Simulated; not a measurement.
# Photoemission of amorphous Ga2O3, part 3 of 7

Aim: make a small model of amorphous Ga2O3 and see how disorder spreads its core levels and valence spectrum.

DFT, PBE, plane-wave PAW, scalar-relativistic; PAW set soft_1.

So far. Step 3 (Dynamics at 3000 K): Beyond half the shortest lattice vector, 3.7 Å, g(r) counts periodic images.

## Step 4: Dynamics at 1650 K

A short run with the thermostat set to 1650 K, starting from rest and too brief to equilibrate, lets it settle further; the cutoff and mesh are cut down, since only a plausible structure is wanted.

The input, input.yaml:

```yaml
crystal:
  lattice:
    - [7.4356147782, 0.0, 0.0]
    - [0.0, 7.4356147782, 0.0]
    - [0.0, 0.0, 7.4356147782]
  atoms:
    - { symbol: Ga, position: [0.4978593572, 0.2879559174, 0.6166594719] }
    - { symbol: Ga, position: [0.2651063956, 1.1008752128, 0.8880611077] }
    - { symbol: Ga, position: [-0.1993171047, 1.087809342, 0.6875530247] }
    - { symbol: Ga, position: [0.6961654504, 0.071020245, 0.2122763593] }
    - { symbol: Ga, position: [0.9049486807, 0.5418072767, 0.8062651712] }
    - { symbol: Ga, position: [0.5616930219, 0.4343067939, 0.1889390911] }
    - { symbol: Ga, position: [0.3197182198, 0.5808811553, 0.8886269026] }
    - { symbol: Ga, position: [0.7744903125, 0.7432567861, 0.4392536528] }
    - { symbol: Ga, position: [0.3176346974, 1.1096651608, 0.2889870422] }
    - { symbol: Ga, position: [0.0087910026, 0.4101562666, 0.1311739752] }
    - { symbol: Ga, position: [0.0149165511, 0.8530344384, 1.1349506625] }
    - { symbol: Ga, position: [0.3995199515, 0.6978442134, 0.4071165434] }
    - { symbol: Ga, position: [0.590745011, 0.8180420343, 0.8476324645] }
    - { symbol: Ga, position: [0.151335146, 0.390924215, 0.563182418] }
    - { symbol: O, position: [0.3033115911, 0.1545470062, 0.5471673237] }
    - { symbol: O, position: [0.9179528132, -0.0556020868, 0.3380798488] }
    - { symbol: O, position: [1.3420474388, 0.890915274, -0.1753165644] }
    - { symbol: O, position: [0.1182974808, 0.0355102927, 0.05308426] }
    - { symbol: O, position: [0.7365244864, 1.0426875375, -0.0712491606] }
    - { symbol: O, position: [0.8049852758, 0.3172925754, 0.1911779924] }
    - { symbol: O, position: [0.7350237913, 0.343992962, 0.6981674784] }
    - { symbol: O, position: [0.5540929001, 0.4486347637, 0.4089839388] }
    - { symbol: O, position: [0.9356869627, 0.5775020208, 0.5614471589] }
    - { symbol: O, position: [0.442832041, 0.2248887249, 1.1182643753] }
    - { symbol: O, position: [0.5896920107, 0.0797745489, 0.4404034496] }
    - { symbol: O, position: [1.0752145668, 0.2896071743, 0.801433362] }
    - { symbol: O, position: [0.5524505702, 0.7835517341, 0.6189316682] }
    - { symbol: O, position: [0.169494279, 0.4214694855, 0.3092771853] }
    - { symbol: O, position: [0.3345333925, 0.5465442173, 0.6526586679] }
    - { symbol: O, position: [-0.1672311717, 0.659753916, 0.2090295519] }
    - { symbol: O, position: [0.5480485441, 0.5110460779, 0.9629823446] }
    - { symbol: O, position: [0.15229067, 0.5687277999, 0.0507597624] }
    - { symbol: O, position: [0.5509527043, 0.7651454809, 0.193433296] }
    - { symbol: O, position: [0.8818361098, 0.770723194, 0.9385284422] }
    - { symbol: O, position: [0.2187916329, 0.8613140641, 0.3117345515] }
kpoints:
  mp_grid: { grid: [1, 1, 1] }
scf:
  occupations: { method: fermi_dirac, width: 0.1 }
  n_extra_bands: 23
hamiltonian:
  xc: pbe
  pseudopotentials: { kind: paw, paw: { folder: soft_1 } }
output:
  forces: true
basis:
  ecutwfc: 320
md:
  timestep: 1.5
  n_steps: 396
  ensemble: nvt_langevin
  temperature: 1650
  seed: 1
```

On the command line:

```bash
$ dft run input.yaml --threads 8 --pin off --max-ram 23552MiB --backend cpu --events-out ev --progress --plain --runs-dir out
```

Numbers of over 12 decimals in the logs are rounded to 6 here.

What it wrote:

```text
[...]
Crystal: 35 atoms, lattice volume = 411.103 Å³
Basis set: ecut = 320 eV, 5377 PW (Γ), exchange–correlation on 90×90×90 points (8 copies of the dense FFT grid, shifted against one another)
Bands: 177, of which v1, the nominal top of the filled ones, is band 154 counted from 1 (153 counted from 0)
Symmetry: 1 space group operations
k-points: 1
[...]
SCF iter   1: F=—  HF=-64869.582322 eV  |F-HF|=—  |Δ(HF+E_count)|=         —  Δρ=1.14e-1  dr2=3.22e1  ethr=3.10e-3  ⟨swp⟩=5.0  Hψ=557  notcnv=0  defer=7
[...]
SCF iter  18: F=-64860.146888 eV  HF=-64860.146888 eV  |F-HF|=6.10e-9  |Δ(HF+E_count)|=   2.32e-9  Δρ=1.37e-6  dr2=7.83e-9  ethr=1.14e-11  ⟨swp⟩=3.0  Hψ=488  notcnv=0
SCF 1 converged in 18 iterations: F = -64860.146888 eV  dr2 = 7.83e-9
[...]
md step     0: t =     0.00 fs  T =     0.0 K  F+E_penalty+E_count = -64860.14688780 eV  E_kin = 0.000000 eV  (18 SCF iters)
[...]
SCF iter   9: F=-64860.326041 eV  HF=-64860.326041 eV  |F-HF|=8.18e-9  |Δ(HF+E_count)|=   1.51e-9  Δρ=1.55e-6  dr2=1.08e-8  ethr=1.14e-11  ⟨swp⟩=3.0  Hψ=490  notcnv=0
SCF 2 converged in 9 iterations: F = -64860.326041 eV  dr2 = 1.08e-8
md step     1: t =     1.50 fs  T =    88.5 K  F+E_penalty+E_count = -64860.32604076 eV  E_kin = 0.400224 eV  (9 SCF iters)
[...]
SCF iter  11: F=-64860.817681 eV  HF=-64860.817681 eV  |F-HF|=1.79e-8  |Δ(HF+E_count)|=   2.15e-9  Δρ=2.07e-6  dr2=2.07e-8  ethr=1.14e-11  ⟨swp⟩=4.0  Hψ=492  notcnv=0
SCF 3 converged in 11 iterations: F = -64860.817681 eV  dr2 = 2.07e-8
md step     2: t =     3.00 fs  T =   246.3 K  F+E_penalty+E_count = -64860.81768128 eV  E_kin = 1.114471 eV  (11 SCF iters)
[... from here on, the SCF cycles and remarks between the steps are left out ...]
md step     3: t =     4.50 fs  T =   430.3 K  F+E_penalty+E_count = -64861.51970865 eV  E_kin = 1.946705 eV  (12 SCF iters)
md step     4: t =     6.00 fs  T =   631.3 K  F+E_penalty+E_count = -64862.33899835 eV  E_kin = 2.856089 eV  (12 SCF iters)
md step     5: t =     7.50 fs  T =   839.3 K  F+E_penalty+E_count = -64863.20664471 eV  E_kin = 3.796853 eV  (7 SCF iters)
md step     6: t =     9.00 fs  T =  1109.8 K  F+E_penalty+E_count = -64864.04540631 eV  E_kin = 5.020690 eV  (8 SCF iters)
md step     7: t =    10.50 fs  T =  1314.4 K  F+E_penalty+E_count = -64864.77689638 eV  E_kin = 5.946339 eV  (9 SCF iters)
md step     8: t =    12.00 fs  T =  1450.5 K  F+E_penalty+E_count = -64865.34783741 eV  E_kin = 6.562227 eV  (9 SCF iters)
md step     9: t =    13.50 fs  T =  1515.4 K  F+E_penalty+E_count = -64865.73879123 eV  E_kin = 6.855619 eV  (8 SCF iters)
md step    10: t =    15.00 fs  T =  1592.5 K  F+E_penalty+E_count = -64865.97903921 eV  E_kin = 7.204656 eV  (13 SCF iters)
md step    11: t =    16.50 fs  T =  1585.4 K  F+E_penalty+E_count = -64866.10375261 eV  E_kin = 7.172426 eV  (8 SCF iters)
md step    12: t =    18.00 fs  T =  1618.8 K  F+E_penalty+E_count = -64866.11650627 eV  E_kin = 7.323486 eV  (8 SCF iters)
md step    13: t =    19.50 fs  T =  1554.1 K  F+E_penalty+E_count = -64866.01561386 eV  E_kin = 7.030752 eV  (10 SCF iters)
md step    14: t =    21.00 fs  T =  1494.5 K  F+E_penalty+E_count = -64865.89455410 eV  E_kin = 6.761306 eV  (9 SCF iters)
md step    15: t =    22.50 fs  T =  1518.2 K  F+E_penalty+E_count = -64865.84908195 eV  E_kin = 6.868568 eV  (11 SCF iters)
md step    16: t =    24.00 fs  T =  1470.9 K  F+E_penalty+E_count = -64865.90540286 eV  E_kin = 6.654579 eV  (9 SCF iters)
md step    17: t =    25.50 fs  T =  1486.5 K  F+E_penalty+E_count = -64866.06860358 eV  E_kin = 6.725178 eV  (9 SCF iters)
md step    18: t =    27.00 fs  T =  1529.8 K  F+E_penalty+E_count = -64866.28829972 eV  E_kin = 6.921079 eV  (9 SCF iters)
md step    19: t =    28.50 fs  T =  1631.2 K  F+E_penalty+E_count = -64866.47612651 eV  E_kin = 7.379865 eV  (10 SCF iters)
md step    20: t =    30.00 fs  T =  1587.4 K  F+E_penalty+E_count = -64866.61390849 eV  E_kin = 7.181639 eV  (12 SCF iters)
md step    21: t =    31.50 fs  T =  1670.8 K  F+E_penalty+E_count = -64866.73034774 eV  E_kin = 7.558737 eV  (10 SCF iters)
md step    22: t =    33.00 fs  T =  1690.1 K  F+E_penalty+E_count = -64866.80520028 eV  E_kin = 7.646077 eV  (10 SCF iters)
md step    23: t =    34.50 fs  T =  1748.3 K  F+E_penalty+E_count = -64866.80759175 eV  E_kin = 7.909459 eV  (8 SCF iters)
md step    24: t =    36.00 fs  T =  1830.6 K  F+E_penalty+E_count = -64866.76101219 eV  E_kin = 8.281950 eV  (10 SCF iters)
md step    25: t =    37.50 fs  T =  1805.2 K  F+E_penalty+E_count = -64866.71486431 eV  E_kin = 8.166707 eV  (9 SCF iters)
md step    26: t =    39.00 fs  T =  1810.4 K  F+E_penalty+E_count = -64866.68913303 eV  E_kin = 8.190207 eV  (9 SCF iters)
md step    27: t =    40.50 fs  T =  1827.4 K  F+E_penalty+E_count = -64866.64318004 eV  E_kin = 8.267548 eV  (10 SCF iters)
md step    28: t =    42.00 fs  T =  1742.0 K  F+E_penalty+E_count = -64866.54701551 eV  E_kin = 7.881004 eV  (10 SCF iters)
md step    29: t =    43.50 fs  T =  1693.1 K  F+E_penalty+E_count = -64866.43446263 eV  E_kin = 7.659860 eV  (9 SCF iters)
md step    30: t =    45.00 fs  T =  1655.4 K  F+E_penalty+E_count = -64866.33301609 eV  E_kin = 7.489379 eV  (14 SCF iters)
md step    31: t =    46.50 fs  T =  1573.7 K  F+E_penalty+E_count = -64866.25866955 eV  E_kin = 7.119406 eV  (11 SCF iters)
md step    32: t =    48.00 fs  T =  1503.0 K  F+E_penalty+E_count = -64866.22239434 eV  E_kin = 6.799522 eV  (11 SCF iters)
md step    33: t =    49.50 fs  T =  1404.3 K  F+E_penalty+E_count = -64866.23949355 eV  E_kin = 6.353031 eV  (9 SCF iters)
md step    34: t =    51.00 fs  T =  1459.1 K  F+E_penalty+E_count = -64866.31993958 eV  E_kin = 6.600933 eV  (10 SCF iters)
md step    35: t =    52.50 fs  T =  1503.0 K  F+E_penalty+E_count = -64866.42424726 eV  E_kin = 6.799513 eV  (8 SCF iters)
md step    36: t =    54.00 fs  T =  1502.8 K  F+E_penalty+E_count = -64866.53980805 eV  E_kin = 6.798663 eV  (9 SCF iters)
md step    37: t =    55.50 fs  T =  1439.6 K  F+E_penalty+E_count = -64866.64295789 eV  E_kin = 6.512795 eV  (10 SCF iters)
md step    38: t =    57.00 fs  T =  1439.9 K  F+E_penalty+E_count = -64866.72081431 eV  E_kin = 6.514388 eV  (11 SCF iters)
md step    39: t =    58.50 fs  T =  1531.1 K  F+E_penalty+E_count = -64866.80805556 eV  E_kin = 6.926973 eV  (10 SCF iters)
[...]
md step    49: t =    73.50 fs  T =  1674.4 K  F+E_penalty+E_count = -64868.46493549 eV  E_kin = 7.575143 eV  (9 SCF iters)
md step    50: t =    75.00 fs  T =  1720.7 K  F+E_penalty+E_count = -64868.70033314 eV  E_kin = 7.784439 eV  (13 SCF iters)
md step    51: t =    76.50 fs  T =  1784.2 K  F+E_penalty+E_count = -64868.90970217 eV  E_kin = 8.071795 eV  (9 SCF iters)
md step    52: t =    78.00 fs  T =  1924.5 K  F+E_penalty+E_count = -64869.08164939 eV  E_kin = 8.706509 eV  (9 SCF iters)
md step    53: t =    79.50 fs  T =  1909.7 K  F+E_penalty+E_count = -64869.21009076 eV  E_kin = 8.639799 eV  (9 SCF iters)
md step    54: t =    81.00 fs  T =  1984.7 K  F+E_penalty+E_count = -64869.26831591 eV  E_kin = 8.978859 eV  (8 SCF iters)
md step    55: t =    82.50 fs  T =  1978.5 K  F+E_penalty+E_count = -64869.24232406 eV  E_kin = 8.950867 eV  (8 SCF iters)
md step    56: t =    84.00 fs  T =  2124.3 K  F+E_penalty+E_count = -64869.14352497 eV  E_kin = 9.610425 eV  (8 SCF iters)
md step    57: t =    85.50 fs  T =  2066.8 K  F+E_penalty+E_count = -64869.01074730 eV  E_kin = 9.350309 eV  (9 SCF iters)
md step    58: t =    87.00 fs  T =  1985.5 K  F+E_penalty+E_count = -64868.91070300 eV  E_kin = 8.982740 eV  (8 SCF iters)
md step    59: t =    88.50 fs  T =  1905.8 K  F+E_penalty+E_count = -64868.87304929 eV  E_kin = 8.621934 eV  (7 SCF iters)
[...]
SCF iter  12: F=-64868.888583 eV  HF=-64868.888583 eV  |F-HF|=7.64e-9  |Δ(HF+E_count)|=   2.82e-9  Δρ=1.55e-6  dr2=1.10e-8  ethr=1.14e-11  ⟨swp⟩=4.0  Hψ=497  notcnv=0
SCF 61 converged in 12 iterations: F = -64868.888583 eV  dr2 = 1.10e-8
md step    60: t =    90.00 fs  T =  1887.0 K  F+E_penalty+E_count = -64868.88858309 eV  E_kin = 8.536795 eV  (12 SCF iters)
SCF iter   1: F=—  HF=-64868.923760 eV  |F-HF|=—  |Δ(HF+E_count)|=         —  Δρ=8.05e-4  dr2=1.28e-3  ethr=2.88e-6  ⟨swp⟩=5.0  Hψ=478  notcnv=0  defer=17
[...]
SCF iter   4: F=—  HF=-64868.923696 eV  |F-HF|=—  |Δ(HF+E_count)|=   2.53e-5  Δρ=2.41e-5  dr2=2.27e-6  ethr=1.11e-8  ⟨swp⟩=2.0  Hψ=314  no
```

Elapsed: 5.8 min, on 8 threads of Arm Neoverse V2, shared host; peak memory 0.48 GiB.

The trajectory, sampled:

| time (fs) | T (K) | potential (meV/atom) |
| --- | --- | --- |
| 0.0 | 0 | 0.0 |
| 39.0 | 1810 | -186.9 |
| 79.5 | 1910 | -258.9 |
| 118.5 | 1817 | -281.9 |
| 159.0 | 2022 | -340.9 |
| 198.0 | 1740 | -333.0 |
| 237.0 | 1736 | -350.7 |
| 277.5 | 1736 | -340.6 |
| 316.5 | 1665 | -328.8 |
| 357.0 | 1560 | -344.4 |
| 396.0 | 1695 | -321.0 |
| 435.0 | 1780 | -349.6 |
| 475.5 | 1576 | -333.8 |
| 514.5 | 1642 | -331.3 |
| 555.0 | 1837 | -387.3 |
| 594.0 | 1262 | -315.5 |

Mean square displacement at the end: Ga 0.78 Å², O 0.83 Å².

Positions (Å) and forces (eV/Å) at 594.0 fs:

```xyz
35
Lattice="7.436 0.000 0.000 0.000 7.436 0.000 0.000 0.000 7.436" Properties=species:S:1:pos:R:3:forces:R:3 pbc="T T T"
Ga    3.292    2.894    4.150    1.038   -0.305   -0.844
Ga    1.070    8.438    6.513    0.426   -1.780    0.066
Ga   -2.321    7.964    5.225    0.178   -2.730   -2.375
Ga    5.475    0.630    1.732   -1.116   -1.463    1.894
Ga    5.955    3.290    6.201   -2.630    1.356    0.104
Ga    3.185    3.211    0.679   -1.828    0.241    1.791
Ga    0.831    5.238    6.276    0.971    0.415   -0.364
Ga    6.166    5.719    3.633   -1.247    0.676    1.750
Ga    1.979    8.211    2.173    0.862   -1.614   -0.812
Ga   -0.140    2.926    1.465   -0.506    1.268   -2.710
Ga    0.246    5.764    8.876    0.261   -2.360   -1.694
Ga    3.125    5.841    3.456   -0.919   -1.272    0.031
Ga    4.914    5.709    7.600    2.005    2.832   -0.227
Ga    0.812    3.242    4.302   -1.500    1.020   -0.381
O     1.958    2.071    5.201    0.084   -0.693   -0.958
O     6.347    0.198    3.620   -0.302   -0.270    0.749
O     8.180    6.866   -1.984    0.730    1.262    0.621
O     0.401   -0.146    0.559    0.184    2.750    1.006
O     5.158    7.545   -0.462   -0.630   -1.061    1.540
O     5.579    2.348    1.466   -0.268    0.657   -0.870
O     4.838    2.274    4.880    1.479    1.453    1.962
O     3.465    4.010    2.616   -0.475   -0.761    0.484
O     6.723    4.400    4.913    1.158   -1.255   -0.091
O     2.659    1.419    7.791   -0.911    0.725    1.049
O     3.775    0.885    2.980   -2.393   -0.180   -0.412
O     7.450    2.563    6.806    0.462   -1.575    0.835
O     4.356    5.985    4.778    1.288    0.891   -0.308
O     0.790    2.093    2.731    1.116   -0.143    1.026
O     2.066    4.522    4.965    0.442   -0.081   -1.388
O    -0.485    4.389    2.550    0.900    0.815   -0.514
O     4.377    4.112    7.150   -0.398   -1.723   -1.602
O     1.517    4.389    0.549    0.668   -0.575   -0.308
O     5.147    6.166    2.036   -1.272    0.368   -2.710
O     6.673    5.073    7.215   -1.235    0.050    1.644
O     1.488    6.188    2.630    3.379    3.061    2.014
```

From the last frames. Pair distribution g(r) against r; read off at these points:

| r (Å) | O–O | O–Ga | Ga–Ga |
| --- | --- | --- | --- |
| 0.03 | 0 | 0 | 0 |
| 0.23 | 0 | 0 | 0 |
| 0.36 | 0 | 0 | 0 |
| 0.55 | 0 | 0 | 0 |
| 0.75 | 0 | 0 | 0 |
| 0.94 | 0 | 0 | 0 |
| 1.07 | 0 | 0 | 0 |
| 1.27 | 0 | 0 | 0 |
| 1.46 | 0 | 0 | 0 |
| 1.66 | 0 | 0 | 0 |
| 1.79 | 0 | 3.87 | 0 |
| 1.98 | 0 | 3.26 | 0 |
| 2.18 | 0 | 0.540 | 0 |
| 2.31 | 0 | 0.240 | 0 |
| 2.50 | 0.727 | 0.545 | 0.307 |
| 2.70 | 2.42 | 0.674 | 0.704 |
| 2.83 | 3.81 | 0.427 | 0.641 |
| 2.90 | 2.21 | 0.408 | 1.30 |
| 3.03 | 2.27 | 0.140 | 2.73 |
| 3.22 | 0.769 | 0.453 | 2.10 |
| 3.42 | 0.831 | 0.678 | 2.14 |
| 3.48 | 2.05 | 0.741 | 1.64 |
| 3.55 | 1.11 | 0.748 | 1.48 |
| 3.74 | 0.489 | 0.580 | 1.10 |
| 3.81 | 0.905 | 1.45 | 0.576 |
| 3.94 | 0.478 | 1.23 | 1.24 |
| 4.13 | 0.685 | 0.852 | 0.0376 |
| 4.26 | 0.439 | 1.73 | 0.883 |
| 4.46 | 0.617 | 1.13 | 0.710 |
| 4.59 | 1.23 | 0.955 | 0.671 |
| 4.65 | 0.843 | 1.30 | 0.711 |
| 4.85 | 0.922 | 0.810 | 0.437 |
| 4.98 | 1.00 | 0.803 | 0.880 |
| 5.17 | 1.40 | 0.591 | 1.10 |

Beyond half the shortest lattice vector, 3.7 Å, g(r) counts periodic images.

This step gave:

```
free energy             : -64871.1900 eV
energy at zero smearing : -64871.1678 eV
smearing term TS        : 0.04438 eV
Fermi energy            : 7.679 eV
gap by band count       : 0.7955 eV
```

(Continued in part 4 of 7.)

[Logs are printed without paths, hosts, clocks, repeated set-up lines and the standing remarks that a program may print on its own settings, such as how far it seeks lower states.]

[Hosts, paths, dates, database ids (printed as entryN), source tags and the programs' standing remarks are cut or masked in the printed files.]

[Maps of the electrostatic potential energy from the program leave out the sawtooth potential of an applied field or a dipole correction, so their vacuum need not be flat; work functions include it.]
